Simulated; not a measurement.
# Zr2CCl2 MXene bilayer (AB) in a perpendicular field

Aim: how the Zr2CCl2 MXene bilayer (AB) screens a field along its normal, and what the field does to its bands. A positive field points along +c.

Calculated with an electronic-structure code; plane-wave DFT, PBE-D3(BJ), built-in PAW, in the first sound run; inputs show where later runs differ.

## (1) The starting structure

The cell holds 10 atoms: 4 Cl, 4 Zr and 2 C. Its edges and angles: a = 3.289 Å, b = 3.289 Å, c = 61.766 Å, α = 90.0°, β = 90.0°, γ = 120.0°. Regions: layer 1: Zr2CCl2 MXene, 5 atoms (2 Cl, 2 Zr and 1 C); layer 2: Zr2CCl2 MXene, 5 atoms (2 Cl, 2 Zr and 1 C). Vacuum lies along c.

## (2) Relaxing the slab

The starting cell is a guess, so the in-plane lattice and the atoms are relaxed first, with the slab cut off from its images along the normal.

The input, input.yaml:

```yaml
crystal:
  lattice:
    - [3.289, 0.0, 0.0]
    - [-1.6445, 2.848357553, 0.0]
    - [0.0, 0.0, 61.7656770306]
  atoms:
    - { symbol: Cl, position: [0.3333333333, 0.6666666667, 0.3756131417] }
    - { symbol: Zr, position: [0.6666666667, 0.3333333333, 0.4042482603] }
    - { symbol: C, position: [0.0, 0.0, 0.4252591491] }
    - { symbol: Zr, position: [0.3333333333, 0.6666666667, 0.4462700379] }
    - { symbol: Cl, position: [0.6666666667, 0.3333333333, 0.4749051565] }
    - { symbol: Cl, position: [0.6666666667, 0.3333333333, 0.5250948435] }
    - { symbol: Zr, position: [0.0, 0.0, 0.5537299621] }
    - { symbol: C, position: [0.3333333333, 0.6666666667, 0.5747408509] }
    - { symbol: Zr, position: [0.6666666667, 0.3333333333, 0.5957517397] }
    - { symbol: Cl, position: [0.0, 0.0, 0.6243868583] }
  periodic: [true, true, false]
kpoints:
  mp_grid: { grid: [12, 12, 1] }
hamiltonian:
  xc: pbe
  dispersion: d3bj
scf:
  occupations: { method: fermi_dirac, width: 0.05 }
  convergence: { dr2_threshold: 1.0e-09 }
relax:
  f_tol: 0.004
  max_steps: 90
  cell: {}
output:
  write_potential: true
  write_density: true
  volumetric_format: npy
```

Run with:

```sh
$ dft run input.yaml --threads 8 --pin off --max-ram 12288MiB --backend cpu --events-out ev --progress --plain --runs-dir out
```

Numbers of over 12 decimals in the logs are rounded to 6 here.

The program printed:

```text
Warning: relax.cell: scf.convergence.dr2_threshold = 1e-9 eV is looser than the 1.55420063816e-10 eV advised for a relaxation that steers and ends on the stress (1e-10 eV for each atom of the cell: 10, times the square of relax.cell.stress_2d_tol = 0.05 N/m over 25.4 Å (the atoms' height at the walk's start and 5 Å past either face), 1.971e-2 GPa, over a crystal's default 0.05). What an SCF threshold leaves in a stress goes as its square root, and in the free energy as the threshold itself, and one threshold admits the most on a small cell: [figures from the program's tests cut] Set scf.convergence.dr2_threshold to 1.55420063816e-10 eV or tighter. [rest of the remark cut]
Engine: dft, x86_64-unknown-linux-gnu
Pseudopotentials: kind: paw
Pseudopotential: Cl, paw, valence charge 7, recommended cutoff 420 eV (normal), Cl.paw
Pseudopotential: Zr, paw, valence charge 12, recommended cutoff 420 eV (normal), Zr.paw
Pseudopotential: C, paw, valence charge 4, recommended cutoff 420 eV (normal), C.paw
Functional definition: PBE
  parameter kappa = 0.804
  parameter beta = 0.066725
  exchange = pbe_x(kappa = kappa, mu = beta*pi^2/3)
  correlation = pbe_c(beta = beta)
Crystal: 10 atoms, lattice volume = 578.636 Å³
Basis set: ecut = 420 eV, 11499 PW (Γ), exchange–correlation on 48×48×864 points (8 copies of the dense FFT grid, shifted against one another)
Bands: 52, of which v1, the nominal top of the filled ones, is band 42 counted from 1 (41 counted from 0)
Symmetry: 12 space group operations
Space group: P-3m1 (ITA 164), of the structure as read, at distance tolerance 8.3e-5 Å
k-points: 19 of 144
Non-local potential: Cl, projectors of the file, l = 0: 2, l = 1: 2, l = 2: 2
Non-local potential: Zr, projectors of the file, l = 0: 3, l = 1: 2, l = 2: 2, l = 3: 2
Non-local potential: C, projectors of the file, l = 0: 2, l = 1: 2, l = 2: 1
PAW form: soft (Blöchl's): semilocal exchange-correlation on the pseudo side does not see the compensation charge
PAW one-centre angular grid: Cl, 110 points (default); XC on 64 Gauss nodes
PAW one-centre angular grid: Zr, 590 points (default); XC on 64 Gauss nodes
PAW one-centre angular grid: C, 110 points (default); XC on 64 Gauss nodes
Initial density: superposition of atomic densities (neutral atoms: chi_scale 0, normalization atom), corrected by the library's trained network
Initial wavefunctions: pseudopotential atomic-orbital guess
Functional: x = pbe(κ = 0.804, μ = 0.219515), c = pbe(β = 0.066725)
SCF iter   1: F=—  HF=-21572.864560 eV  |F-HF|=—  |Δ(HF+E_count)|=         —  Δρ=2.78e-3  dr2=3.48e-1  ethr=1.77e-3  ⟨swp⟩=12.2  Hψ=6122  notcnv=0  defer=6
preconditioner: auto → LDOS  [metal: Δε(μ)=0.041 eV  Ē_g=9.122 eV  σ=0.050 eV  W_gap=0.20  n_scr=38 (ndim 8)  ℏωp=11.1 eV  f_vac=0.696  D(μ)=3.44/eV (n_scr^D=20)  β→1.0]
SCF iter   2: F=—  HF=-21572.823550 eV  |F-HF|=—  |Δ(HF+E_count)|=   4.10e-2  Δρ=2.35e-3  dr2=6.14e-2  ethr=4.15e-4  ⟨swp⟩=4.2  Hψ=2175  notcnv=0  defer=64
SCF iter   3: F=—  HF=-21572.811935 eV  |F-HF|=—  |Δ(HF+E_count)|=   1.16e-2  Δρ=7.02e-4  dr2=5.78e-3  ethr=7.31e-5  ⟨swp⟩=3.1  Hψ=2008  notcnv=0  defer=64
SCF iter   4: F=—  HF=-21572.810863 eV  |F-HF|=—  |Δ(HF+E_count)|=   1.07e-3  Δρ=1.53e-4  dr2=2.36e-4  ethr=6.88e-6  ⟨swp⟩=3.2  Hψ=1979  notcnv=0  defer=64
SCF iter   5: F=—  HF=-21572.810859 eV  |F-HF|=—  |Δ(HF+E_count)|=   3.57e-6  Δρ=5.31e-5  dr2=1.83e-5  ethr=2.81e-7  ⟨swp⟩=3.6  Hψ=2253  notcnv=0  defer=64
SCF iter   6: F=—  HF=-21572.810832 eV  |F-HF|=—  |Δ(HF+E_count)|=   2.73e-5  Δρ=1.66e-5  dr2=1.61e-6  ethr=2.18e-8  ⟨swp⟩=3.5  Hψ=2088  notcnv=0  defer=64
SCF iter   7: F=—  HF=-21572.810864 eV  |F-HF|=—  |Δ(HF+E_count)|=   3.22e-5  Δρ=5.85e-6  dr2=1.67e-7  ethr=1.92e-9  ⟨swp⟩=2.9  Hψ=2061  notcnv=0  defer=64
SCF iter   8: F=—  HF=-21572.810864 eV  |F-HF|=—  |Δ(HF+E_count)|=   1.70e-7  Δρ=1.70e-6  dr2=1.06e-8  ethr=1.99e-10  ⟨swp⟩=3.5  Hψ=2298  notcnv=0  defer=64
SCF iter   9: F=—  HF=-21572.810864 eV  |F-HF|=—  |Δ(HF+E_count)|=   4.51e-8  Δρ=6.52e-7  dr2=2.58e-9  ethr=1.19e-12  ⟨swp⟩=13.3  Hψ=8832  notcnv=0
SCF iter  10: F=-21572.810864 eV  HF=-21572.810864 eV  |F-HF|=2.32e-9  |Δ(HF+E_count)|=   3.01e-9  Δρ=1.43e-7  dr2=1.79e-10  ethr=1.19e-12  ⟨swp⟩=11.2  Hψ=7572  notcnv=0
SCF 1 converged in 10 iterations: F = -21572.810864 eV  dr2 = 1.79e-10
  greatest PAW one-centre occupation: 0.996 electrons in one spin orbital (limit 2), on the Zr atom at site 6 (counted from 0), in its partial waves of l = 0
relax step   1: F+E_penalty+E_count = -21572.81086407 eV  Δ(F+E_penalty+E_count) = +0.000e0 eV  max|allowed force component| = 1.606e0 eV/Å  Δτ_max = 0.0000 Å  P = +13.189 N/m  Ω = 578.636 Å³  fix = [c, alpha, beta]  reactions: c +0.000 N/m  (10 SCF iters, accepted)
Crystal: 10 atoms, lattice volume = 622.959 Å³
Basis set: ecut = 420 eV, 12183 PW (Γ), exchange–correlation on 48×48×864 points (8 copies of the dense FFT grid, shifted against one another)
Initial density: handed on by an earlier stage of this run
Initial wavefunctions: those handed on with the density
iter 1 solved again at ethr=3.94e-4 eV; its pass at ethr=3.10e-3 eV (dr2=3.31e-1 eV) is discarded
SCF iter   1: F=—  HF=-21573.167061 eV  |F-HF|=—  |Δ(HF+E_count)|=         —  Δρ=6.47e-3  dr2=3.35e-1  ethr=3.94e-4  ⟨swp⟩=3.5  Hψ=6973  notcnv=0
preconditioner: auto → LDOS  [insulator: Δε(μ)=0.144 eV  Ē_g=9.024 eV  σ=0.050 eV  W_gap=0.59  n_scr=38 (ndim 8)  ℏωp=10.7 eV  f_vac=0.706  D(μ)=1.19/eV (n_scr^D=10)  ε∞_Penn≈2.4  β→1.0]
SCF iter   2: F=—  HF=-21573.284532 eV  |F-HF|=—  |Δ(HF+E_count)|=   1.17e-1  Δρ=5.89e-3  dr2=7.88e-1  ethr=3.94e-4  ⟨swp⟩=5.7  Hψ=2528  notcnv=0  recentre
SCF iter   3: F=—  HF=-21573.113162 eV  |F-HF|=—  |Δ(HF+E_count)|=   1.71e-1  Δρ=2.23e-3  dr2=5.37e-2  ethr=3.94e-4  ⟨swp⟩=3.9  Hψ=2209  notcnv=0  defer=53
SCF iter   4: F=—  HF=-21573.104702 eV  |F-HF|=—  |Δ(HF+E_count)|=   8.46e-3  Δρ=2.99e-4  dr2=6.09e-4  ethr=6.39e-5  ⟨swp⟩=2.5  Hψ=1670  notcnv=0  defer=53
SCF iter   5: F=—  HF=-21573.104738 eV  |F-HF|=—  |Δ(HF+E_count)|=   3.60e-5  Δρ=1.35e-4  dr2=1.88e-4  ethr=7.24e-7  ⟨swp⟩=3.8  Hψ=2471  notcnv=0  defer=53
SCF iter   6: F=—  HF=-21573.104729 eV  |F-HF|=—  |Δ(HF+E_count)|=   8.59e-6  Δρ=5.11e-5  dr2=3.80e-5  ethr=2.24e-7  ⟨swp⟩=2.6  Hψ=1576  notcnv=0  defer=53
SCF iter   7: F=—  HF=-21573.104697 eV  |F-HF|=—  |Δ(HF+E_count)|=   3.17e-5  Δρ=1.80e-5  dr2=2.02e-6  ethr=4.53e-8  ⟨swp⟩=3.5  Hψ=2078  notcnv=0  defer=53
SCF iter   8: F=—  HF=-21573.104723 eV  |F-HF|=—  |Δ(HF+E_count)|=   2.52e-5  Δρ=6.03e-6  dr2=2.23e-7  ethr=2.41e-9  ⟨swp⟩=3.3  Hψ=2040  notcnv=0  defer=53
[...]
SCF iter   9: F=—  HF=-21573.356239 eV  |F-HF|=—  |Δ(HF+E_count)|=   1.07e-7  Δρ=7.59e-7  dr2=3.65e-9  ethr=3.78e-11  ⟨swp⟩=3.5  Hψ=2176  notcnv=0  defer=13
SCF iter  10: F=-21573.356240 eV  HF=-21573.356240 eV  |F-HF|=8.45e-9  |Δ(HF+E_count)|=   1.71e-8  Δρ=2.46e-7  dr2=3.21e-10  ethr=1.19e-12  ⟨swp⟩=12.1  Hψ=8261  notcnv=0
SCF 3 converged in 10 iterations: F = -21573.356240 eV  dr2 = 3.21e-10
relax step   3: F+E_penalty+E_count = -21573.35623951 eV  Δ(F+E_penalty+E_count) = -2.515e-1 eV  max|allowed force component| = 2.709e-1 eV/Å  Δτ_max = 0.1910 Å  P = +2.175 N/m  Ω = 614.661 Å³  energy of the carried Pulay correction = -4.643e-3 eV  fix = [c, alpha, beta]  reactions: c +0.000 N/m  (10 SCF iters, accepted)
[...]
relax step   4: F+E_penalty+E_count = -21573.36803155 eV  Δ(F+E_penalty+E_count) = -1.179e-2 eV  max|allowed force component| = 2.462e-2 eV/Å  Δτ_max = 0.0570 Å  P = +0.611 N/m  Ω = 619.553 Å³  energy of the carried Pulay correction = -5.252e-3 eV  fix = [c, alpha, beta]  reactions: c +0.000 N/m  (9 SCF iters, accepted)
[...]
relax step   5: F+E_penalty+E_count = -21573.36843446 eV  Δ(F+E_penalty+E_count) = -4.029e-4 eV  max|allowed force component| = 1.465e-2 eV/Å  Δτ_max = 0.0057 Å  P = -0.016 N/m  Ω = 621.363 Å³  energy of the carried Pulay correction = -5.476e-3 eV  fix = [c, alpha, beta]  reactions: c -0.000 N/m  (7 SCF iters, accepted)
[...]
relax step   6: F+E_penalty+E_count = -21573.36848352 eV  Δ(F+E_penalty+E_count) = -4.906e-5 eV  max|allowed force component| = 1.438e-3 eV/Å  Δτ_max = 0.0050 Å  P = -0.004 N/m  Ω = 621.309 Å³  energy of the carried Pulay correction = -5.469e-3 eV  fix = [c, alpha, beta]  reactions: c -0.000 N/m  (7 SCF iters, accepted)
[...]
relax step   7: F+E_penalty+E_count = -21573.37617203 eV  Δ(F+E_penalty+E_count) = -7.689e-3 eV  max|allowed force component| = 1.830e-3 eV/Å  Δτ_max = 0.0000 Å  P = +0.107 N/m  Ω = 621.309 Å³  fix = [c, alpha, beta]  reactions: c +0.000 N/m  stress off target by 1.07e-1 N/m on what of the cell is left free  SCF on the basis re-selected at this cell (its energy is not comparable with the rows above)  (6 SCF iters)
[...]
relax step   8: F+E_penalty+E_count = -21573.37615795 eV  Δ(F+E_penalty+E_count) = +1.408e-5 eV  max|allowed force component| = 6.529e-4 eV/Å  Δτ_max = 0.0026 Å  P = +0.007 N/m  Ω = 621.607 Å³  energy of the carried Pulay correction = -3.518e-5 eV  fix = [c, alpha, beta]  reactions: c +0.000 N/m  (7 SCF iters, accepted)
iter 1 solved again at ethr=1.07e-7 eV; its pass at ethr=3.10e-3 eV (dr2=8.99e-5 eV) is discarded
SCF iter   1: F=—  HF=-21573.376170 eV  |F-HF|=—  |Δ(HF+E_count)|=         —  Δρ=1.30e-6  dr2=2.86e-9  ethr=1.07e-7  ⟨swp⟩=7.4  Hψ=11204  notcnv=0
eigensolver tolerance schedule: the retry pair's looser diagonalisation over-reported the residual by 31402.09 of it (diagonalisation noise at an unbounded share of the residual, at the tolerance the schedule requests for it); recorded, not acted on — ethr = c·dr2/N_el stays at c = 1.0e-1
SCF iter   2: F=—  HF=-21573.376193 eV  |F-HF|=—  |Δ(HF+E_count)|=   2.31e-5  Δρ=8.53e-7  dr2=4.92e-9  ethr=3.41e-12  ⟨swp⟩=6.7  Hψ=4694  notcnv=0
SCF iter   3: F=-21573.376193 eV  HF=-21573.376193 eV  |F-HF|=2.97e-9  |Δ(HF+E_count)|=   4.82e-9  Δρ=3.77e-7  dr2=5.17e-10  ethr=1.19e-12  ⟨swp⟩=17.2  Hψ=9627  notcnv=0
SCF 9 converged in 3 iterations: F = -21573.376193 eV  dr2 = 5.17e-10
relax step   9: F+E_penalty+E_count = -21573.37619322 eV  Δ(F+E_penalty+E_count) = -3.527e-5 eV  max|allowed force component| = 6.556e-4 eV/Å  Δτ_max = 0.0000 Å  P = +0.007 N/m  Ω = 621.607 Å³  fix = [c, alpha, beta]  reactions: c +0.000 N/m  stress off target by 7.18e-3 N/m on what of the cell is left free  SCF on the basis re-selected at this cell (its energy is not comparable with the rows above)  (3 SCF iters)
basis re-selected at this cell: Δ(F+E_penalty+E_count) = -3.527e-5 eV, ΔP = +0.000 N/m vs the last step (what re-selecting the basis moved, of the pressure what is left beyond the Pulay correction that the steps carried, after the strain that the cell walked since its last selection, with what the two solves' SCF thresholds leave and, on support functions, any second-order correction that the steps lacked; it is no m [...]
SCF converged after 3 iterations
Free energy (F): -21573.376193 eV
Harris-Foulkes:  -21573.376193 eV  (|F-HF|=2.97e-9)
Internal energy: -21573.357818 eV  (E = F + TS)
E sigma→0 (E₀):  -21573.367006 eV
Entropy (-TS):   -0.018375 eV (-1.838 meV/atom)
Fermi energy:    -4.296353 eV
--- Per-component energies (eV) ---
  E_band       = -1761.027944
  E_kinetic    = 2165.334782
  E_local      = -610877.675888  (includes V_loc(G=0)·N_el)
  E_nonlocal   = 482.016655
  E_hartree    = 304084.843305
  E_xc         = -1179.059962
  E_vxc        = -1381.563975  (∫ρ·V_xc dr)
  E_paw        = -14649.235082  (= ΣΔE_a)
  E_vpaw       = -318.823905  (= ΣTr[D̂ρ^β])
  E_aug_tail   = 0.000474  (compensation charges beyond the density's cutoff)
  E_ewald      = 298403.480086
  E_disp       = -3.062188  (pairwise vdW)
  E_smearing   = -0.018375  (= −TS)
  E_closure    = -0.000000  (closes the sum)
  Σ components = -21573.376193   (vs F -21573.376193, Δ=0.00e0)
--- Forces (eV/Å), atoms counted from 1 ---
  atom   1  Cl     0.00000000     0.00000000    -0.00045919
  atom   2  Zr    -0.00000000    -0.00000000    -0.00045334
  atom   3  C      0.00000000     0.00000000     0.00065558
  atom   4  Zr     0.00000000     0.00000000    -0.00024637
  atom   5  Cl    -0.00000000    -0.00000000     0.00057204
  atom   6  Cl     0.00000000     0.00000000    -0.00057204
  atom   7  Zr     0.00000000    -0.00000000     0.00024637
  atom   8  C     -0.00000000    -0.00000000    -0.00065558
  atom   9  Zr     0.00000000     0.00000000     0.00045334
  atom  10  Cl     0.00000000    -0.00000000     0.00045919
  max |Σ_I F_I| component: 9.25e-18 eV/Å
--- 2D stress c σ (N/m, compression-positive) ---
        0.007184      -0.000000      -0.000000
       -0.000000       0.007184      -0.000000
       -0.000000      -0.000000       0.000000
  P = ½ c Tr σ = 0.0072 N/m
--- Band table (eV; the first three rows and the last of 19) ---
  k-point 0: bands = [... 38 lower, -6.9545, -6.9545, -4.2588, -4.2588, -4.2581, -4.2581, -3.8097, -3.7495, ... 6 higher]
  k-point 1: bands = [... 38 lower, -7.0458, -7.0293, -4.4611, -4.4586, -4.1096, -4.1077, -3.7473, -3.6837, ... 6 higher]
  k-point 2: bands = [... 38 lower, -7.1704, -7.1578, -4.9770, -4.9661, -3.7061, -3.7021, -3.5593, -3.4915, ... 6 higher]
  k-point 18: bands = [... 38 lower, -7.2574, -7.2574, -3.7350, -3.7350, -3.3688, -3.3139, -3.3139, -3.2457, ... 6 higher]
  the weakly bound empty levels are not read free of the cell's end (no_gap_told)
--- Relaxed structure (7 steps of the walk, 7 accepted, 2 SCFs on fresh bases) ---
  F+E_penalty+E_count = -21573.37619322 eV   max|allowed force component| = 6.556e-4 eV/Å   (the final SCF, on the basis selected at the relaxed cell)
  cell:  # Å, volume = 621.6065 Å³
    - [3.408936, 0.0, 0]
    - [-1.704468, 2.952225, 0]
    - [0, 0, 61.7656770306]
  atoms:
    - { symbol: Cl, position: [0.333333, 0.666667, 0.375404] }
    - { symbol: Zr, position: [0.666667, 0.333333, 0.404400] }
    - { symbol: C, position: [2.3289902875907508e-18, 1.1102230246493903e-17, 0.423767] }
    - { symbol: Zr, position: [0.333333, 0.666667, 0.443144] }
    - { symbol: Cl, position: [0.666667, 0.333333, 0.472050] }
    - { symbol: Cl, position: [0.666667, 0.333333, 0.527950] }
    - { symbol: Zr, position: [1.3447932796601457e-17, 1.110223024649391e-17, 0.556856] }
    - { symbol: C, position: [0.333333, 0.666667, 0.576233] }
    - { symbol: Zr, position: [0.666667, 0.333333, 0.595600] }
    - { symbol: Cl, position: [6.42559357912969e-18, 1.1102230246493893e-17, 0.624596] }
```

Wall time 58 s (8 threads of AMD EPYC 7R32 (Zen 2), shared host); peak memory 2.2 GiB.

Step by step:

| step | energy less that of the first step (eV) | largest force component (eV/Å) | volume (Å³) |
| --- | --- | --- | --- |
| 1 | 0.0000 | 1.6057 | 578.64 |
| 2 | -0.2939 | 2.0968 | 622.96 |
| 3 | -0.5454 | 0.2709 | 614.66 |
| 4 | -0.5572 | 0.0246 | 619.55 |
| 5 | -0.5576 | 0.0147 | 621.36 |
| 6 | -0.5576 | 0.0014 | 621.31 |
| 7* | -0.5653 | 0.0018 | 621.31 |
| 8 | -0.5653 | 0.0007 | 621.61 |
| 9* | -0.5653 | 0.0007 | 621.61 |

Relaxation steps marked * repeat the geometry before them on a plane-wave basis chosen anew for their cell, so energy and pressure can jump there.

The run keeps the 12 symmetry operations that it works with, so distortions that break them were not tested.

| cell as run | before | after | change |
| --- | --- | --- | --- |
| a (Å) | 3.289 | 3.409 | +3.6 % |
| b (Å) | 3.289 | 3.409 | +3.6 % |

The atoms that moved most (Å, along periodic axes as changes of fractional coordinates times the final cell, across vacuum about the mean position):

| atom | dx | dy | dz | length |
| --- | --- | --- | --- | --- |
| Zr7 | 0.000 | 0.000 | 0.193 | 0.193 |
| Zr4 | 0.000 | 0.000 | -0.193 | 0.193 |
| Cl5 | 0.000 | 0.000 | -0.176 | 0.176 |
| Cl6 | 0.000 | 0.000 | 0.176 | 0.176 |
| C8 | 0.000 | 0.000 | 0.092 | 0.092 |
| C3 | 0.000 | 0.000 | -0.092 | 0.092 |
| Cl1 | 0.000 | 0.000 | -0.013 | 0.013 |
| Cl10 | 0.000 | 0.000 | 0.013 | 0.013 |

This step gave:

| Quantity | Value |
| --- | --- |
| energy at zero smearing | -21573.3670 eV |

The lattice constant a goes from 3.289 to 3.409 Å.

(Part 1 of 4 ends here.)

[Logs are printed without paths, hosts, clocks, repeated set-up lines and the standing remarks that a program may print on its own settings, such as how far it seeks lower states.]

[Hosts, paths, dates, database ids (printed as entryN), source tags and the programs' standing remarks are cut or masked in the printed files.]

[Maps of the electrostatic potential energy from the program leave out the sawtooth potential of an applied field or a dipole correction, so their vacuum need not be flat; planar profiles and work functions include it.]
